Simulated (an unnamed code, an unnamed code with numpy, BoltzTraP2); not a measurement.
# K3SBr (invented, antiperovskite type): deformation potentials from strained cells, part 2 of 2

Aim: how do the band edges of K3SBr (invented, antiperovskite type) move and split under small strains? The cell was relaxed beforehand at this level; its volume lies 19.4 % under that of the starting entry.

unnamed code; DFT PBE, scalar-relativistic, plane waves, PAW.

So far. Step 6 (Strained cell: along z, +0.5 %): At this level the gap is 1.72 eV on the k-mesh of the self-consistent run, which can miss the band edges. Step 7 (Strained cell: along z, -0.5 %): The run ends at a pressure of 0.06 GPa.

## 8. Strained cell: shear along [111], +0.5 %

A shear along [111] gives the trigonal potential and C44.

The cell differs from the one that the last finished run ended in (c 5.964 → 5.995 Å, α 90.0 → 89.4°, β 90.0 → 89.4°, γ 90.0 → 89.4°).

File input.yaml:

```yaml
crystal:
  lattice:
    - [5.9943754532, 0.0299718773, 0.0299718773]
    - [0.0299718773, 5.9943754532, 0.0299718773]
    - [0.0299718773, 0.0299718773, 5.9943754532]
  atoms:
    - { symbol: Br, position: [0.0, 0.0, 0.0] }
    - { symbol: S, position: [0.5, 0.5, 0.5] }
    - { symbol: K, position: [0.5, 0.5, 0.0] }
    - { symbol: K, position: [0.5, 0.0, 0.5] }
    - { symbol: K, position: [0.0, 0.5, 0.5] }
kpoints:
  mp_grid: { grid: [4, 4, 4] }
hamiltonian:
  xc: pbe
scf:
  occupations: { method: gaussian, width: 0.01 }
  n_extra_bands: 9
output:
  forces: true
  stress: true
  eigenvalues: true
  eigenstates: { kpoints: [[0.0, 0.0, 0.0], [0.0, 0.0, 0.0]] }
  write_potential: true
  volumetric_format: npy
```

Started as:

```sh
dft run input.yaml --threads 4 --pin off --max-ram 9216MiB --backend cpu --events-out ev --progress --plain --runs-dir out
```

Numbers of over 12 decimals in the logs are rounded to 6 here.

What it wrote:

```text
[...]
Crystal: 5 atoms, lattice volume = 215.377 Å³
Basis set: ecut = 420 eV, 4193 PW (Γ), exchange–correlation on 90×90×90 points (8 copies of the dense FFT grid, shifted against one another)
Bands: 29, of which v1, the nominal top of the filled ones, is band 20 counted from 1 (19 counted from 0)
Symmetry: 12 space group operations
[...]
k-points: 13 of 64
[...]
k-point 0: bands = [... 16 lower, -0.1758, 1.5982, 1.6068, 1.6068, 3.3287, 5.5265, 5.5265, 6.4109, ... 5 higher]
  k-point 1: bands = [... 16 lower, -0.1769, 1.2107, 1.5580, 1.5621, 3.8575, 5.6512, 5.8177, 6.5812, ... 5 higher]
  k-point 2: bands = [... 16 lower, -0.1771, 0.8852, 1.5163, 1.5189, 4.7242, 5.1943, 6.2768, 6.8154, ... 5 higher]
  k-point 12: bands = [... 16 lower, -0.2673, 0.7921, 0.8155, 0.8155, 6.2026, 6.2389, 6.3089, 6.3089, ... 5 higher]
[key lines of the parts left out:]
SCF converged after 6 iterations
Free energy (F): -8304.710357 eV
Fermi energy:    2.467758 eV
P = ⅓ Tr σ = -0.0015 GPa (-0.015 kbar)
```

It took 1.6 s on 4 threads of Arm Neoverse V2, shared host; peak memory 0.52 GiB; 5.8 s of CPU time.

From the run's Fermi level; bands 1 to 20 are filled. Levels at the listed points:

| k1 | k2 | k3 | band 18 (eV) | band 19 (eV) | band 20 (eV) | band 21 (eV) | band 22 (eV) | band 23 (eV) |
| --- | --- | --- | --- | --- | --- | --- | --- | --- |
| 0 | 0 | 0 | -0.8696 | -0.861 | -0.861 | 0.861 | 3.059 | 3.059 |
| 0 | 0 | 0 | -0.8696 | -0.861 | -0.861 | 0.861 | 3.059 | 3.059 |

The run ends at a pressure of 0.00 GPa.

## 9. Strained cell: shear along [111], -0.5 %

The same strain reversed: the difference of the two runs gives the linear term.

The cell differs from the one that the last finished run ended in (α 89.4 → 90.6°, β 89.4 → 90.6°, γ 89.4 → 90.6°).

input.yaml, as its differences from that of step 8:

```diff
@@ -2,5 +2,5 @@
   lattice:
-    - [5.9943754532, 0.0299718773, 0.0299718773]
-    - [0.0299718773, 5.9943754532, 0.0299718773]
-    - [0.0299718773, 0.0299718773, 5.9943754532]
+    - [5.9943754532, -0.0299718773, -0.0299718773]
+    - [-0.0299718773, 5.9943754532, -0.0299718773]
+    - [-0.0299718773, -0.0299718773, 5.9943754532]
   atoms:
```

What it wrote:

```text
[...]
Crystal: 5 atoms, lattice volume = 215.377 Å³
Basis set: ecut = 420 eV, 4211 PW (Γ), exchange–correlation on 90×90×90 points (8 copies of the dense FFT grid, shifted against one another)
Bands: 29, of which v1, the nominal top of the filled ones, is band 20 counted from 1 (19 counted from 0)
Symmetry: 12 space group operations
[...]
k-points: 13 of 64
[...]
k-point 0: bands = [... 16 lower, -0.1770, 1.6009, 1.6009, 1.6101, 3.3287, 5.5264, 5.5264, 6.4183, ... 5 higher]
  k-point 1: bands = [... 16 lower, -0.1772, 1.2108, 1.5578, 1.5623, 3.8575, 5.6512, 5.8176, 6.5820, ... 5 higher]
  k-point 2: bands = [... 16 lower, -0.1774, 0.8853, 1.5163, 1.5190, 4.7241, 5.1943, 6.2768, 6.8160, ... 5 higher]
  k-point 12: bands = [... 16 lower, -0.2657, 0.7999, 0.7999, 0.8234, 6.2229, 6.2464, 6.2464, 6.3437, ... 5 higher]
[key lines of the parts left out:]
SCF converged after 6 iterations
Free energy (F): -8304.710339 eV
Fermi energy:    2.469377 eV
P = ⅓ Tr σ = -0.0015 GPa (-0.015 kbar)
```

Elapsed: 1.6 s, on 4 threads; peak memory 0.51 GiB; 5.8 s of CPU time.

From the run's Fermi level; bands 1 to 20 are filled. Levels at the listed points:

| k1 | k2 | k3 | band 18 (eV) | band 19 (eV) | band 20 (eV) | band 21 (eV) | band 22 (eV) | band 23 (eV) |
| --- | --- | --- | --- | --- | --- | --- | --- | --- |
| 0 | 0 | 0 | -0.8685 | -0.8685 | -0.8593 | 0.8593 | 3.057 | 3.057 |
| 0 | 0 | 0 | -0.8685 | -0.8685 | -0.8593 | 0.8593 | 3.057 | 3.057 |

The run ends at a pressure of 0.00 GPa.

## 10. Deformation potentials

Levels of different cells share no zero. Differences between bands need none; single edges are taken against the potential at the nuclei and a deep semicore band.

This step: DFT PBE, scalar-relativistic, plane waves, PAW (unnamed code with numpy post-processing).

Numbers from this step:

```yaml
bulk_modulus: 12.4 GPa
conduction_volume_potential: 1.131 eV, from the deepest semicore band
valence_volume_potential: 1.376 eV, from the deepest semicore band
c11: 32.3 GPa
c12: 2.4 GPa
c44: 3.7 GPa
shear_deformation_potential_b: -1.018 eV (Bir-Pikus, valence band at Γ)
shear_deformation_potential_d: -0.342 eV (Bir-Pikus, valence band at Γ)
effective_acoustic_potentials: 1.13, 2.24 eV, electrons and holes, as the scattering model takes them: the volume part, with a shear part where a uniaxial potential or b and d were obtained; below cubic symmetry the r.m.s. over the strain directions that were run, each counted once
volume_deformation_potential_of_the_gap: -0.245 eV, dE_gap/dlnV
pressure_coefficient_of_the_gap: 19.8 meV/GPa
```

Central differences at +-0.005; hydro per unit volume strain; trig: xy = yz = xz; mean over a degenerate set; potential at the nuclei: smooth potential under a Gaussian of 0.2 Å, mean over atoms; neither reference gives absolute potentials. Deformation, by row:

| strain | band | point | kx (Å⁻¹) | ky (Å⁻¹) | kz (Å⁻¹) | dE/d(strain), from the electrostatic potential at the nuclei (eV) | the same from the deepest semicore band (eV) | lowest branch less the mean (eV) | highest branch less the mean (eV) |
| --- | --- | --- | --- | --- | --- | --- | --- | --- | --- |
| hydro | conduction | Γ | 0 | 0 | 0 | 0.405 | 1.131 | - | - |
| hydro | valence | Γ | 0 | 0 | 0 | 0.65 | 1.376 | 0 | 0 |
| zz | conduction | Γ | 0 | 0 | 0 | 0.411 | 1.745 | - | - |
| zz | valence | Γ | 0 | 0 | 0 | 0.644 | 1.979 | -2.036 | 1.018 |
| trig | conduction | Γ | 0 | 0 | 0 | 0.001 | 0.007 | - | - |
| trig | valence | Γ | 0 | 0 | 0 | -0.008 | -0.002 | -1.185 | 0.593 |

One per cent more volume, by uniform scaling, moves the gap of 1.73 eV by -2 meV.

## 11. What came out

```yaml
bulk_modulus: 12.4 GPa
conduction_volume_potential: 1.131 eV, from the deepest semicore band
valence_volume_potential: 1.376 eV, from the deepest semicore band
c11: 32.3 GPa
c12: 2.4 GPa
c44: 3.7 GPa
shear_deformation_potential_b: -1.018 eV (Bir-Pikus, valence band at Γ)
shear_deformation_potential_d: -0.342 eV (Bir-Pikus, valence band at Γ)
effective_acoustic_potentials: 1.13, 2.24 eV, electrons and holes, as the scattering model takes them: the volume part, with a shear part where a uniaxial potential or b and d were obtained; below cubic symmetry the r.m.s. over the strain directions that were run, each counted once
volume_deformation_potential_of_the_gap: -0.245 eV, dE_gap/dlnV
pressure_coefficient_of_the_gap: 19.8 meV/GPa
```

**Reading.** The gap changes by -0.24 eV per unit of uniform volume strain, and by 20 meV per GPa of hydrostatic pressure. The gap hardly moves with uniform scaling of the cell. Differences between bands need no reference. Shifts of a single edge depend on the reference, and neither one used here is absolute. Spin–orbit coupling is left out, which can shift and split bands of the heavier elements. The structure was built on a prototype and is not known to exist; its stability against other structures was not tested. A zone-centre mode is imaginary: this structure is unstable and would distort.

[Launcher and loader lines and one remark on files are left out of these logs.]

[Logs are printed without paths, hosts, clocks, repeated set-up lines and the standing remarks that a program may print on its own settings, such as how far it seeks lower states.]

[Hosts, paths, dates, database ids (printed as entryN), source tags and the programs' standing remarks are cut or masked in the printed files.]
